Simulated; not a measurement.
# One crystal, many levels of theory: Zn5CdTe6 (zincblende [001] superlattice)

Wanted: a ladder of band gaps for Zn5CdTe6 (zincblende [001] superlattice), from density functionals to G0W0.

Method: density functionals, hybrids and G0W0, plane waves, PAW.

## 1. Starting point

The cell holds 12 atoms: 1 Cd, 6 Te and 5 Zn. Cell: a = 4.334 Å, b = 4.335 Å, c = 18.452 Å, α = 90.0°, β = 90.0°, γ = 90.0°. It derives from CdTe. Regions: CdTe, 2 atoms (1 Cd and 1 Te); ZnTe, 10 atoms (5 Zn and 5 Te). The structure's axis is c.

The structure was relaxed with PBEsol. The runs that relaxed it are not among those shown. Spin-orbit coupling is left out unless a step names it.

The logs state that the PAW files were generated under PBE.

## 2. PBEsol on the 6×6×2 mesh

Levels along a band path and on the mesh show where this functional puts the band edges.

This step: DFT, PBEsol, plane waves, PAW; PAW set soft_1.

Input file input.yaml:

```yaml
crystal:
  lattice:
    - [4.3341888923, 0.0, 0.0]
    - [0.0, 4.3351536061, 0.0]
    - [0.0, 0.0, 18.4523581631]
  atoms:
    - { symbol: Cd, position: [0.0, 0.0, 0.0486715629] }
    - { symbol: Te, position: [0.5, 0.0, 0.1433137041] }
    - { symbol: Zn, position: [0.5, 0.5, 0.2239572239] }
    - { symbol: Te, position: [0.0, 0.5, 0.3052203983] }
    - { symbol: Zn, position: [0.0, 0.0, 0.3864153076] }
    - { symbol: Te, position: [0.5, 0.0, 0.4676057987] }
    - { symbol: Zn, position: [0.5, 0.5, 0.5487605101] }
    - { symbol: Te, position: [0.0, 0.5, 0.6299276784] }
    - { symbol: Zn, position: [0.0, 0.0, 0.7110717688] }
    - { symbol: Te, position: [0.5, 0.0, 0.7922500557] }
    - { symbol: Zn, position: [0.5, 0.5, 0.8734602643] }
    - { symbol: Te, position: [0.0, 0.5, 0.9540919865] }
kpoints:
  mp_grid: { grid: [6, 6, 2] }
  band_path:
    path:
      - [[0.0, 0.0, 0.0], [0.5, 0.0, 0.0], [0.5, 0.5, 0.0], [0.0, 0.5, 0.0], [0.0, 0.0, 0.0], [0.0, 0.0, 0.5], [0.5, 0.0, 0.5], [0.5, 0.5, 0.5], [0.0, 0.5, 0.5], [0.0, 0.0, 0.5]]
      - [[0.5, 0.0, 0.0], [0.5, 0.0, 0.5]]
      - [[0.0, 0.5, 0.0], [0.0, 0.5, 0.5]]
      - [[0.5, 0.5, 0.0], [0.5, 0.5, 0.5]]
    npoints: 10
hamiltonian:
  xc: pbesol
  pseudopotentials: { kind: paw, paw: { folder: soft_1 }, xc_functional: pbe }
scf:
  occupations: { method: fermi_dirac, width: 0.02 }
  n_extra_bands: 8
output:
  eigenvalues: true
  forces: true
  stress: true
  write_density: true
  write_potential: true
  elf: true
  volumetric_format: npy
```

On the command line:

```
> dft run input.yaml --threads 2 --pin off --max-ram 73728MiB --backend cuda --events-out ev --progress --plain --runs-dir out --devices 1 --max-vram 13GiB
```

Numbers of over 12 decimals in the logs are rounded to 6 here.

The program printed:

```text
scf.n_extra_bands = 8 over 88 filled bands (N_el = 176.0): the run solves 96 bands
GPUs: using 1 of 1 available (devices: 1).
Engine: dft, x86_64-unknown-linux-gnu
Pseudopotentials: kind: paw
Pseudopotential: Cd, paw, valence charge 20, recommended cutoff 420 eV (normal), soft_1/Cd.paw
Pseudopotential: Te, paw, valence charge 16, recommended cutoff 420 eV (normal), soft_1/Te.paw
Pseudopotential: Zn, paw, valence charge 12, recommended cutoff 420 eV (normal), soft_1/Zn.paw
Functional definition: PBEsol
  exchange = pbesol_x
  correlation = pbesol_c
device memory: the entry about to start is reckoned to put 4.9 GiB on a device that reports 62.2 GiB free (of which the cap on the GPU budget leaves the run 13.0 GiB)
GPU FFT provider: cuFFT
GPU libraries: cuBLAS 13.8.2, cuFFT 12.4.0, cuSOLVER 12.3.4
Crystal: 12 atoms, lattice volume = 346.708 Å³
Basis set: ecut = 420 eV, 6765 PW (Γ), exchange–correlation on 60×60×250 points (8 copies of the dense FFT grid, shifted against one another)
Bands: 96, of which v1, the nominal top of the filled ones, is band 88 counted from 1 (87 counted from 0)
Symmetry: 4 space group operations
Space group: Pmm2 (ITA 25), of the structure as read, at distance tolerance 7.0e-5 Å
k-points: 32 of 72
Non-local potential: Cd, projectors of the file, l = 0: 3, l = 1: 2, l = 2: 2, l = 3: 1
Non-local potential: Te, projectors of the file, l = 0: 2, l = 1: 2, l = 2: 2, l = 3: 1
Non-local potential: Zn, projectors of the file, l = 0: 2, l = 1: 2, l = 2: 3, l = 3: 1
PAW form: soft (Blöchl's): semilocal exchange-correlation on the pseudo side does not see the compensation charge
PAW frozen core: Cd, regenerated for the run's functional, and the local potential with it (the file was generated under x = pbe(κ = 0.804, μ = 0.219515), c = pbe(β = 0.066725))
PAW frozen core: Te, regenerated for the run's functional, and the local potential with it (the file was generated under x = pbe(κ = 0.804, μ = 0.219515), c = pbe(β = 0.066725))
PAW frozen core: Zn, regenerated for the run's functional, and the local potential with it (the file was generated under x = pbe(κ = 0.804, μ = 0.219515), c = pbe(β = 0.066725))
PAW one-centre angular grid: Cd, 590 points (default); XC on 64 Gauss nodes
PAW one-centre angular grid: Te, 590 points (default); XC on 64 Gauss nodes
PAW one-centre angular grid: Zn, 590 points (default); XC on 64 Gauss nodes
Initial density: superposition of atomic densities (chi_scale 0.1, normalization cell, long waves kept (reshape's long-wave potential 0.34 eV rms))
Initial wavefunctions: pseudopotential atomic-orbital guess
GPU buffer pool allocated for 112500 grid points (all kernels)
GPU transforms: local potential and band sums: pruned to the plane-wave sphere, on 30×30×125
Functional: x = pbesol(κ = 0.804, μ = 0.123457), c = pbesol(β = 0.046)
SCF iter   1: F=—  HF=-66003.309902 eV  |F-HF|=—  |Δ(HF+E_count)|=         —  Δρ=2.46e-2  dr2=2.01e0  ethr=3.10e-3  ⟨swp⟩=7.0  Hψ=13401  notcnv=0
preconditioner: auto → Resta (q_TF=auto, 2.437 Å⁻¹)  ε∞=6.0  [insulator: Δε(μ)=0.894 eV  Ē_g=9.264 eV  σ=0.020 eV  W_gap=1.00  n_scr=86 (ndim 8)  ℏωp=20.7 eV  f_vac=0.064  D(μ)=0.00/eV (n_scr^D=0)  ε∞_Penn≈6.0]
SCF iter   2: F=—  HF=-66003.004522 eV  |F-HF|=—  |Δ(HF+E_count)|=   3.05e-1  Δρ=1.19e-2  dr2=4.18e-1  ethr=1.14e-3  ⟨swp⟩=2.4  Hψ=5494  notcnv=0  defer=87
SCF iter   3: F=—  HF=-66002.997335 eV  |F-HF|=—  |Δ(HF+E_count)|=   7.19e-3  Δρ=5.95e-3  dr2=7.80e-2  ethr=2.37e-4  ⟨swp⟩=2.2  Hψ=4801  notcnv=0  defer=82
SCF iter   4: F=—  HF=-66002.981702 eV  |F-HF|=—  |Δ(HF+E_count)|=   1.56e-2  Δρ=2.87e-3  dr2=2.18e-2  ethr=4.43e-5  ⟨swp⟩=2.7  Hψ=5055  notcnv=0  defer=82
SCF iter   5: F=—  HF=-66002.978674 eV  |F-HF|=—  |Δ(HF+E_count)|=   3.03e-3  Δρ=7.02e-4  dr2=2.41e-3  ethr=1.24e-5  ⟨swp⟩=2.0  Hψ=4927  notcnv=0  defer=82
SCF iter   6: F=—  HF=-66002.980498 eV  |F-HF|=—  |Δ(HF+E_count)|=   1.82e-3  Δρ=2.73e-4  dr2=4.25e-4  ethr=1.37e-6  ⟨swp⟩=2.0  Hψ=5774  notcnv=0  defer=82
SCF iter   7: F=—  HF=-66002.980262 eV  |F-HF|=—  |Δ(HF+E_count)|=   2.36e-4  Δρ=1.17e-4  dr2=6.47e-5  ethr=2.41e-7  ⟨swp⟩=2.0  Hψ=4674  notcnv=0  defer=82
SCF iter   8: F=—  HF=-66002.981547 eV  |F-HF|=—  |Δ(HF+E_count)|=   1.29e-3  Δρ=4.35e-5  dr2=3.42e-6  ethr=3.68e-8  ⟨swp⟩=2.0  Hψ=4718  notcnv=0  defer=82
SCF iter   9: F=—  HF=-66002.981550 eV  |F-HF|=—  |Δ(HF+E_count)|=   2.95e-6  Δρ=2.84e-5  dr2=1.67e-6  ethr=1.94e-9  ⟨swp⟩=2.0  Hψ=5037  notcnv=0  defer=82
SCF iter  10: F=—  HF=-66002.981550 eV  |F-HF|=—  |Δ(HF+E_count)|=   2.01e-8  Δρ=1.72e-5  dr2=5.57e-7  ethr=9.49e-10  ⟨swp⟩=2.0  Hψ=4389  notcnv=0  defer=82
SCF iter  11: F=-66002.981550 eV  HF=-66002.981550 eV  |F-HF|=3.01e-8  |Δ(HF+E_count)|=   2.02e-7  Δρ=2.23e-6  dr2=2.43e-8  ethr=5.68e-11  ⟨swp⟩=14.3  Hψ=25344  notcnv=0
SCF 1 converged in 11 iterations: F = -66002.981550 eV  dr2 = 2.43e-8
[...]
device memory: the entry about to start is reckoned to put 4.7 GiB on a device that reports 51.8 GiB free (of which the cap on the GPU budget leaves the run 13.0 GiB)
NSCF: frozen V_eff on 124 k-points
SCF converged after 11 iterations
Free energy (F): -66002.981550 eV
Harris-Foulkes:  -66002.981550 eV  (|F-HF|=3.01e-8)
Internal energy: -66002.981550 eV  (E = F + TS)
E sigma→0 (E₀):  -66002.981550 eV
Fermi energy:    7.701638 eV
--- Per-component energies (eV) ---
  E_band       = -2140.172843
  E_kinetic    = 2215.067467
  E_local      = -25359.519439  (includes V_loc(G=0)·N_el)
  E_nonlocal   = 4642.294136
  E_hartree    = 11237.249058
  E_xc         = -1269.731161
  E_vxc        = -1059.633536  (∫ρ·V_xc dr)
  E_paw        = -40902.572105  (= ΣΔE_a)
  E_vpaw       = -5052.884315  (= ΣTr[D̂ρ^β])
  E_aug_tail   = -0.000394  (compensation charges beyond the density's cutoff)
  E_ewald      = -16572.346719
  E_core_change = 6.577607  (= ΣΔE_core)
  E_smearing   = -0.000000  (= −TS)
  E_closure    = -0.000000  (closes the sum)
  Σ components = -66002.981550   (vs F -66002.981550, Δ=0.00e0)
--- Forces (eV/Å), atoms counted from 1 ---
  atom   1  Cd     0.00000000     0.00000000     0.00262769
  atom   2  Te     0.00000000     0.00000000     0.00223693
  atom   3  Zn     0.00000000    -0.00000000    -0.00065163
  atom   4  Te     0.00000000     0.00000000     0.00269945
  atom   5  Zn     0.00000000    -0.00000000    -0.00188384
  atom   6  Te     0.00000000    -0.00000000    -0.00042956
  atom   7  Zn     0.00000000    -0.00000000    -0.00092726
  atom   8  Te     0.00000000    -0.00000000    -0.00091483
  atom   9  Zn     0.00000000     0.00000000     0.00050150
  atom  10  Te     0.00000000    -0.00000000    -0.00193924
  atom  11  Zn     0.00000000     0.00000000     0.00009584
  atom  12  Te     0.00000000    -0.00000000    -0.00141510
  max |Σ_I F_I| component: 5.49e-8 eV/Å
--- Stress (GPa, compression-positive) ---
       -0.006420       0.000000      -0.000000
        0.000000      -0.019575      -0.000000
       -0.000000      -0.000000       0.003101
  P = ⅓ Tr σ = -0.0076 GPa (-0.076 kbar)
--- Band table (eV; the first three rows and the last of 32) ---
  k-point 0: bands = [... 84 lower, 6.4927, 7.1074, 7.1583, 7.1598, 8.2291, 9.2456, 9.3066, 9.4889, ... 4 higher]
  k-point 1: bands = [... 84 lower, 6.8737, 6.8747, 6.9852, 6.9874, 8.9870, 9.0352, 9.2258, 9.2981, ... 4 higher]
  k-point 2: bands = [... 84 lower, 6.5188, 6.5407, 6.7092, 7.0741, 9.2458, 9.5003, 9.5989, 9.6439, ... 4 higher]
  k-point 31: bands = [... 84 lower, 4.8177, 4.8434, 4.8844, 4.8858, 9.6411, 9.7864, 9.7971, 9.7982, ... 4 higher]
```

The job ended after 26 s (1 × NVIDIA H100 80GB HBM3 (shared by 6 runs) with 2 threads of AMD EPYC 7R13 (Zen 3), shared host; peak memory 1.4 GiB).

Numbers from this step:

| Quantity | Value |
| --- | --- |
| pressure | -0.007631 GPa |
| filled bands | 88 |
| gap | 1.069 eV |
| valence top at | Γ |
| conduction bottom at | Γ |
| least direct gap | 1.069 eV |

Over mesh and path the gap is 1.069 eV, direct, at k = Γ.

## 3. PBEsol+SOC on the 6×6×2 mesh

This run has two-component orbitals with spin-orbit coupling.

This step: DFT, PBEsol with spin-orbit coupling, plane waves, PAW; PAW set soft_1.

input.yaml, the sections that differ from step 2:

```yaml
kpoints:
  mp_grid: { grid: [6, 6, 2] }
  band_path:
    path:
      - [0.0, 0.0, 0.0]
      - [0.5, 0.0, 0.0]
      - [0.5, 0.5, 0.0]
      - [0.0, 0.5, 0.0]
      - [0.0, 0.0, 0.5]
      - [0.5, 0.0, 0.5]
      - [0.5, 0.5, 0.5]
      - [0.0, 0.5, 0.5]
    npoints: 1
hamiltonian:
  xc: pbesol
  pseudopotentials: { kind: paw_fr, paw: { folder: soft_1 }, xc_functional: pbe }
scf:
  occupations: { method: fermi_dirac, width: 0.02 }
  n_extra_bands: 16
magnetization:
  noncollinear: true
  spin_orbit: true
# crystal, output: as in step 2
```

The program printed:

```text
[...]
GPUs: using 1 of 1 available (devices: 1).
[...]
non-collinear run that drives no moment, with spin-orbit: no starting moment large enough to seed its density (crystal.atoms[].spin), no starting occupations that ask for one, no magnetisation constraint and no magnetic field, so the semilocal B_xc is pinned to zero
[...]
GPU FFT provider: cuFFT
GPU libraries: cuBLAS 13.8.2, cuFFT 12.4.0, cuSOLVER 12.3.4
Crystal: 12 atoms, lattice volume = 346.708 Å³
Basis set: ecut = 420 eV, 6765 PW (Γ), exchange–correlation on 60×60×250 points (8 copies of the dense FFT grid, shifted against one another)
Bands: 192, of which v1, the nominal top of the filled ones, is band 176 counted from 1 (175 counted from 0)
Symmetry: 4 space group operations + 4 with time reversal
[...]
k-points: 32 of 72
[...]
atom   8  Te     0.00000000    -0.00000000    -0.00097362
  atom   9  Zn     0.00000000     0.00000000     0.00043169
  atom  10  Te     0.00000000    -0.00000000    -0.00202479
  atom  11  Zn     0.00000000     0.00000000     0.00031990
  atom  12  Te     0.00000000     0.00000000     0.00205743
  max |Σ_I F_I| component: 4.19e-7 eV/Å
--- Stress (GPa, compression-positive) ---
        0.040687       0.000000      -0.000000
        0.000000       0.027651       0.000000
       -0.000000       0.000000       0.052410
  P = ⅓ Tr σ = 0.0402 GPa (0.402 kbar)
--- Band table (eV; the first three rows and the last of 32) ---
  k-point 0: bands = [... 172 lower, 7.4099, 7.4099, 7.4409, 7.4409, 8.2359, 8.2359, 9.2454, 9.2454, ... 12 higher]
  k-point 1: bands = [... 172 lower, 7.1891, 7.1891, 7.2063, 7.2063, 9.0115, 9.0115, 9.0544, 9.0544, ... 12 higher]
  k-point 2: bands = [... 172 lower, 6.7781, 6.7981, 7.1874, 7.2143, 9.2262, 9.2873, 9.4882, 9.5113, ... 12 higher]
  k-point 31: bands = [... 172 lower, 5.0052, 5.0052, 5.0213, 5.0213, 9.6110, 9.6110, 9.7637, 9.7637, ... 12 higher]
[key lines of the parts left out:]
SCF converged after 11 iterations
Magnetization: |M| = 0.0000 μB,  M = (+0.0000, +0.0000, +0.0000) μB
Free energy (F): -66021.808246 eV
Fermi energy:    7.840328 eV
```

Wall time 27 s (1 × NVIDIA H100 80GB HBM3 (shared by 6 runs) with 2 threads); peak memory 2.7 GiB.

Numbers from this step:

| Quantity | Value |
| --- | --- |
| pressure | 0.04025 GPa |
| gap | 0.7950 eV |
| valence top at | Γ |
| conduction bottom at | Γ |
| least direct gap | 0.7950 eV |

Over mesh and listed points the gap is 0.795 eV, direct, at k = Γ. PBEsol+SOC against PBEsol: 0.795 − 1.069 = −0.274 eV, with the same mesh, set of files (read in its fully relativistic form for the spin-orbit run) and cutoff, and both edges at the same k points. The spin-orbit run sees mesh and listed points alone, so its gap is an upper bound: the coupling can move an edge off these points, the more so as this crystal has no centre of inversion, and the change over the zone, its sign included where it is small, is not known.

## 4. HSE06 on the 4×4×2 mesh

HSE06 mixes in a quarter of exact exchange at short range.

This step: DFT, HSE06, plane waves, PAW; PAW set soft_1.

Changes to input.yaml since step 3:

```diff
@@ -19,3 +19,3 @@
 kpoints:
-  mp_grid: { grid: [6, 6, 2] }
+  mp_grid: { grid: [4, 4, 2] }
   band_path:
@@ -32,17 +32,8 @@
 hamiltonian:
-  xc: pbesol
-  pseudopotentials: { kind: paw_fr, paw: { folder: soft_1 }, xc_functional: pbe }
+  xc: hse06
+  pseudopotentials: { kind: paw, paw: { folder: soft_1 } }
 scf:
-  occupations: { method: fermi_dirac, width: 0.02 }
-  n_extra_bands: 16
-magnetization:
-  noncollinear: true
-  spin_orbit: true
+  occupations: { method: fixed }
+  n_extra_bands: 8
 output:
   eigenvalues: true
-  forces: true
-  stress: true
-  write_density: true
-  write_potential: true
-  elf: true
-  volumetric_format: npy
```

The program printed:

```text
[...]
GPUs: using 1 of 1 available (devices: 1).
[...]
davidson cushion auto → on  (no smearing: the cushion is to keep the highest requested band from converging to the state above it; pin scf.eigensolver.cushion to override)
[...]
GPU FFT provider: cuFFT
GPU libraries: cuBLAS 13.8.2, cuFFT 12.4.0, cuSOLVER 12.3.4
Crystal: 12 atoms, lattice volume = 346.708 Å³
Basis set: ecut = 420 eV, 6765 PW (Γ)
[...]
Fermi energy:    6.789390 eV
[...]
--- Band table (eV; the first three rows and the last of 18) ---
  k-point 0: bands = [... 84 lower, 6.0947, 6.7495, 6.7877, 6.7894, 8.9557, 9.7451, 9.7784, 9.9746, ... 4 higher]
  k-point 1: bands = [... 84 lower, 6.4906, 6.4916, 6.6127, 6.6151, 9.5716, 9.6709, 9.7395, 9.7755, ... 4 higher]
  k-point 2: bands = [... 84 lower, 6.1265, 6.1270, 6.1988, 6.5785, 9.8030, 9.9033, 10.1965, 10.3704, ... 4 higher]
  k-point 17: bands = [... 84 lower, 4.3186, 4.3423, 4.3992, 4.4007, 10.1467, 10.2372, 10.2385, 10.2893, ... 4 higher]
[key lines of the parts left out:]
Free energy (F): -66766.543188 eV
```

It took 2.6 min on 1 × NVIDIA H100 80GB HBM3 (shared by 6 runs) with 2 threads; peak memory 2.2 GiB.

Numbers from this step:

```
gap                     : 2.166 eV
valence top at          : Γ
conduction bottom at    : Γ
least direct gap        : 2.166 eV
exact-exchange fraction : 0.25
```

Over mesh and listed points the gap is 2.166 eV, direct, at k = Γ. HSE06 against PBEsol: 2.166 − 1.069 = +1.097 eV. The runs also differ in mesh (6×6×2 and 4×4×2), so how much of this comes from the functional alone is not known.

(Part 1 of 2 ends here.)

[Paths, hosts, dates, memory and timing lines, banners, echoed tables and standing remarks are left out of the program output.]

[Logs are printed without paths, hosts, clocks, repeated set-up lines and the standing remarks that a program may print on its own settings, such as how far it seeks lower states.]

[Runs of the session that timed out or met a known fault of the program may be left out.]

[Cells called generated may have been cut or substituted from an entry of the Crystallography Open Database or the Materials Project.]

[Hosts, paths, dates, database ids (printed as entryN), source tags and the programs' standing remarks are cut or masked in the printed files.]

[Where an RPA ε∞ is given, it is that of the G0W0 mesh and is not shown converged in it. Names of k-points follow the symmetry that the program found, which can be lower than the space group named. Band edges on a path are those of the sampled points; other points can move an edge, and change direct to indirect where valleys lie close.]

[Hybrid gaps are those of their k-mesh and are not shown converged in it.]
